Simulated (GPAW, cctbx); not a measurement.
# Bonding in SrYCdAsS6 as X-rays see it

Aim: compute the bonding part of the density of SrYCdAsS6, find which reflections carry it, and see how it biases an ordinary refinement.

The cell comes from substitution in a known structure type and wasn't matched to any measured phase. All numbers below are calculated.

## Step 1: Find the equilibrium geometry

The density hangs on the geometry, so cell and atoms are relaxed first, with the symmetry held. The cutoff is set higher than for the density because stress converges slowly with plane waves.

Settings: GPAW 26.7.0, PBE, 570 eV, 3×3×3 k-points, Fermi–Dirac width 0.05 eV, BFGS to 0.03 eV/Å.

```text
cell
1.0
     0.000000000    4.876000000    4.876000000
     4.876000000    0.000000000    4.876000000
     4.876000000    4.876000000    0.000000000
Cd Y Sr As S
1 1 1 1 6
Direct
0.750000000 0.750000000 0.750000000
0.500000000 0.500000000 0.500000000
0.250000000 0.250000000 0.250000000
0.000000000 0.000000000 0.000000000
0.231400000 0.231400000 0.768600000
0.768600000 0.768600000 0.231400000
0.231400000 0.768600000 0.231400000
0.768600000 0.231400000 0.768600000
0.231400000 0.768600000 0.768600000
0.768600000 0.231400000 0.231400000
```

```console
$ OMP_NUM_THREADS=1 mpirun -n 4 gpaw python run.py > gpaw.log
```

```text
BFGS:    0      -41.902836        1.209726
BFGS:    1      -42.016678        0.825871
BFGS:    2      -42.136835        0.340321
BFGS:    3      -42.143385        0.322081
...
BFGS:    6      -42.203042        0.176553
BFGS:    7      -42.208422        0.063050
BFGS:    8      -42.209024        0.006107
cell  7.0092 7.0092 7.0092  60.00 60.00 60.00
volume 243.493 A^3, largest force 0.006 eV/A, largest stress 0.03 GPa
```

After 8 steps the volume has changed by +5.0 % and the energy by -0.306 eV; the largest stress left is 0.03 GPa. It took 1.7 min on 4 cores of Arm Neoverse V2 (shared host), peak memory 1.5 GiB.

Relaxed structure: F-43m (no. 216), a = 9.9125 Å, b = 9.9125 Å, c = 9.9125 Å, α = 90.00°, β = 90.00°, γ = 90.00°.

| atom | mult. | x | y | z |
| --- | --- | --- | --- | --- |
| Cd1 | 4 | 1/4 | 3/4 | 3/4 |
| Y1 | 4 | 1/2 | 0 | 0 |
| Sr1 | 4 | 1/4 | 1/4 | 3/4 |
| As1 | 4 | 0 | 0 | 0 |
| S1 | 24 | 1/2 | 0.2626 | 0 |

## Step 2: The all-electron density

X-rays see the whole electron density, so the PAW density is rebuilt with its core regions. Subtracting spherical free atoms from the same code cancels the cores and leaves the deformation density Δρ, the part due to bonding.

Settings: PBE, 450 eV, 4×4×4 k-points, Fermi–Dirac width 0.05 eV; primitive cell of 10 atoms.

```console
$ OMP_NUM_THREADS=1 mpirun -n 4 gpaw python run.py > gpaw.log
```

```text
|iter:   1|       0s |  -45.208258 | -0.32 |       |
|iter:   2|       1s |  -44.416104 | -1.66 | -1.01 |
|iter:   3|       2s |  -42.188362 | -1.11 | -1.07 |
...
|iter:   8|       8s |  -42.119785c| -5.51 | -3.13 |
|iter:   9|       9s |  -42.119734c| -6.38 | -3.59 |
|iter:  10|      10s |  -42.119746c| -7.52c| -4.24c|
```

```text
grid (70, 70, 70)  electrons 254.000  moved by bonding 2.108 e
deformation density beyond 0.5 A of the nuclei: max 0.119, min -0.099 e/A^3
atom        x       y       z   Voronoi charge  moment
Cd1    0.2500  0.2500  0.2500      0.589       0.00
Y 2    0.5000  0.5000  0.5000      0.241       0.00
Sr3    0.7500  0.7500  0.7500      0.361       0.00
As4    0.0000  0.0000  0.0000      0.341       0.00
S 5    0.7626  0.2374  0.7626     -0.255       0.00
S 6    0.2374  0.7626  0.2374     -0.255       0.00
S 7    0.2374  0.2374  0.7626     -0.255       0.00
S 8    0.7626  0.7626  0.2374     -0.255       0.00
S 9    0.2374  0.7626  0.7626     -0.255       0.00
S 10   0.7626  0.2374  0.2374     -0.255       0.00
mean inner potential of superposed free atoms 14.111 V
total magnetic moment 0.000 muB
```

Deformation density in a plane through the shortest contact of the As atom at the origin, in 0.01 e/Å³ (clipped at ±99); x from -1.6 to 4.0 Å, y from 2.4 down to -2.4 Å:

```text
  0   2   4   1   .   .   3   3   1   0  -1  -1  -1   0   1   4
  0   1   1  -2   .   .   0   2   1   0   0  -1  -1   0   1   3
  0   0   1   3   6   5   2   0   0   0   0   0   0   0   0   1
  0  -1   0   4  10   9   2  -1  -1   0   1   2   2   1  -1  -1
  1   0  -3  -4  -1  -2  -4  -2   1   1   2   4   4   3   0  -2
  4   6  -2  -8   .  -4  -8   2   7   1  -3   .   2   4   3   0
  6  11   1  -4   .   .  -5   6  12   2   .   .  -4   4   5   3
  4   6  -2  -8   .  -5  -7   2   7   1  -3   .   2   5   3   0
  1   0  -3  -4  -1  -2  -4  -2   1   1   2   4   4   3   0  -2
  0  -1   0   4  10   9   2  -1  -1   0   1   2   2   1  -1  -1
  0   0   1   3   6   5   2   0   0   0   0   0   0   0   0   1
  0   1   1  -2   .   .   0   2   1   0   0  -1  -1   0   1   3
  0   2   4   1   .   .   3   3   1   0  -1  -1  -1   0   1   4
```

Atoms in or within 0.15 Å of the plane: As (0.0, 0.0), S (2.4, 0.0), S (0.0, -2.4), S (0.0, 2.4) Å. Dots mark points within about 0.45 Å of a nucleus; large values next to them are atomic features.

S gains most (-0.25 e) and Cd loses most (+0.59 e); S is the most electronegative element, but the order of the others doesn't follow electronegativity. Such charges fall far short of formal ones, since overlapping free atoms already put density on their neighbours. Along the shortest contact from the As atom at the map's origin, As–S at 2.35 Å, Δρ is +0.11 e/Å³ at the midpoint and highest, +0.12, 1.29 Å from As (points within 0.5 Å of a nucleus left out): a bond charge, the mark of covalency. At the midpoints of other shortest contacts it is +0.04 (Y–S, 2.60 Å) and -0.01 (S–S, 3.33 Å) e/Å³. Point values carry grid noise of about 0.01 e/Å³. The run needed 10 iterations, 19 s.

## Step 3: From the density to structure factors

The Fourier components of Δρ, added to those of the free atoms, give the static X-ray structure factors; the Mott–Bethe relation turns them into the Fourier components V of the potential that fast electrons feel.

```text
static structure factors of the conventional cell: F in electrons, V (Mott-Bethe) in volts
   h  k  l      d  |F| table  |F| free   |F| DFT   change   |V| free  |V| DFT  change %
   1  1  1  5.7230    42.239    42.077    41.191   -0.886     0.267    0.111    -58.4
   0  2  0  4.9563    61.045    60.768    62.741    1.972     1.483    1.255    -15.4
   0  2  2  3.5046   446.811   447.106   444.151   -2.955     3.473    3.644      4.9
   1  3  1  2.9887    45.728    45.629    45.422   -0.208     0.363    0.359     -1.0
   2  2  2  2.8615   330.320   330.535   333.542    3.007     4.034    3.918     -2.9
   0  4  0  2.4781   762.998   763.206   764.756    1.549     7.122    7.078     -0.6
   1  3  3  2.2741    61.037    60.929    60.829   -0.101     0.592    0.593      0.2
   0  4  2  2.2165    34.525    34.874    34.788   -0.086     0.749    0.751      0.3
   2  4  2  2.0234   387.269   386.682   387.270    0.587     2.200    2.188     -0.5
   3  3  3  1.9077    77.525    77.627    77.649    0.021     0.755    0.754     -0.2
   1  5  1  1.9077    41.045    40.870    40.569   -0.300     0.364    0.373      2.4
   0  4  4  1.7523   658.177   658.165   657.179   -0.987     4.987    5.002      0.3
   1  5  3  1.6755    29.642    29.415    29.980    0.565     0.150    0.145     -3.4
   2  4  4  1.6521    26.371    26.470    25.045   -1.425     0.442    0.461      4.1
```

The largest X-ray change is +3.01 e on 222, 0.9 % of |F|. For electrons V goes as (Z − F)/g², so a change of F counts against Z − F, which is small at low angle and wherever the atoms' terms cancel: |V| of 111 moves by -58.4 % (0.27 to 0.11 V) against -2.1 % in |F|. These compare absolute values; so weak a component may also change sign. The last three rows still change by up to 1.43 e; the table stops while the angles are still low. The tabulated Hartree–Fock atoms differ from the free DFT atoms by up to 0.59 e, so the choice of reference atom matters too.

## Step 4: Which functional?

The same geometry is run with other functionals, to see whether the bonding signal is larger than the spread between approximations. Free atoms are LDA for LDA and PBE otherwise; meta-GGAs and hybrids keep PBE cores. Any other changed setting is in the row's label.

| run | ΔF 222 (e) | ΔF 022 (e) | ΔF 020 (e) | q(S) (e) | moved (e) | time |
| --- | --- | --- | --- | --- | --- | --- |
| PBE | +3.007 | -2.955 | +1.972 | -0.255 | 2.108 | 19 s |
| LDA | +2.564 | -2.708 | +1.856 | -0.236 | 1.938 | 19 s |
| r2SCAN | +3.269 | -3.412 | +1.993 | -0.292 | 2.438 | 50 s |

At the base's settings ΔF(222) spans +2.564 to +3.269 e, a spread of 23 % of the PBE value; over the three listed reflections the spread is at most 24 %, so sign and size hold across the functionals. Times are from shared hosts.

## Step 5: What a spherical-atom refinement makes of it

Routine crystallography fits spherical atoms. To see the bias, intensities are simulated from tabulated atoms plus the DFT change ΔF, so that bonding alone can misfit (16048 reflections of the full sphere, merged to the counts below, to 0.4 Å, 1 % proportional noise plus counting noise, assumed isotropic U as listed, Δρ smeared by the mean U) and refined with cctbx over different ranges.

| range | data | R1 | GooF | U Cd1 (true 0.0058) | U Y1 (true 0.0062) | U Sr1 (true 0.0063) | U As1 (true 0.0066) | largest shift (Å) | Δρ max, min (e/Å³) |
| --- | --- | --- | --- | --- | --- | --- | --- | --- | --- |
| all data | 853 | 0.0058 | 1.02 | 0.0058 | 0.0062 | 0.0063 | 0.0066 | 0.0000 | 0.20, -0.22 |
| low resolution, d > 0.84 | 118 | 0.0042 | 1.26 | 0.0057 | 0.0062 | 0.0063 | 0.0065 | 0.0000 | 0.14, -0.07 |
| high order, d < 0.75 | 697 | 0.0066 | 0.97 | 0.0058 | 0.0062 | 0.0063 | 0.0066 | 0.0001 | 0.18, -0.18 |
| occupancies free, d > 0.7 | 186 | 0.0042 | 1.21 | 0.0058 | 0.0061 | 0.0063 | 0.0067 | 0.0000 | 0.14, -0.11 |

With all data GooF is 1.02, so at this noise the bonding hardly shows; the top residual peak, near noise level, lies 1.55 Å from Sr and 2.37 Å from S. No U is off by more than 3 s.u. at low resolution. With Cd1 held at 1 and the scale free, the other occupancies refine to Y1 0.998(0.002), Sr1 0.999(0.002), As1 1.002(0.002) and S1 1.000(0.002), within three s.u. of full.

## Step 6: Answer

Bonding moves 2.11 e in the primitive cell of SrYCdAsS6 and changes the structure factors of the conventional cell in the table above by at most 3.01 e (222, 0.9 %), and among reflections above 2 % of the strongest by up to 5.4 % (244). The shortest bond, As–S, has Δρ = +0.11 e/Å³ at its midpoint, a covalent bond charge. At the base's settings ΔF(222) spans +2.564 to +3.269 e, a spread of 23 % of the PBE value; over the three listed reflections the spread is at most 24 %, so sign and size hold across the functionals. With all data GooF is 1.02, so at this noise the bonding hardly shows. Limits: static density, frozen cores, no spin–orbit coupling.

[Outputs are excerpts: Python notices, other lines and further rows are left out; steps that failed or that the build refused (PBEsol, TPSS) are not shown.]

[Logs are printed without paths, hosts, clocks, repeated set-up lines and the standing remarks that a program may print on its own settings, such as how far it seeks lower states.]
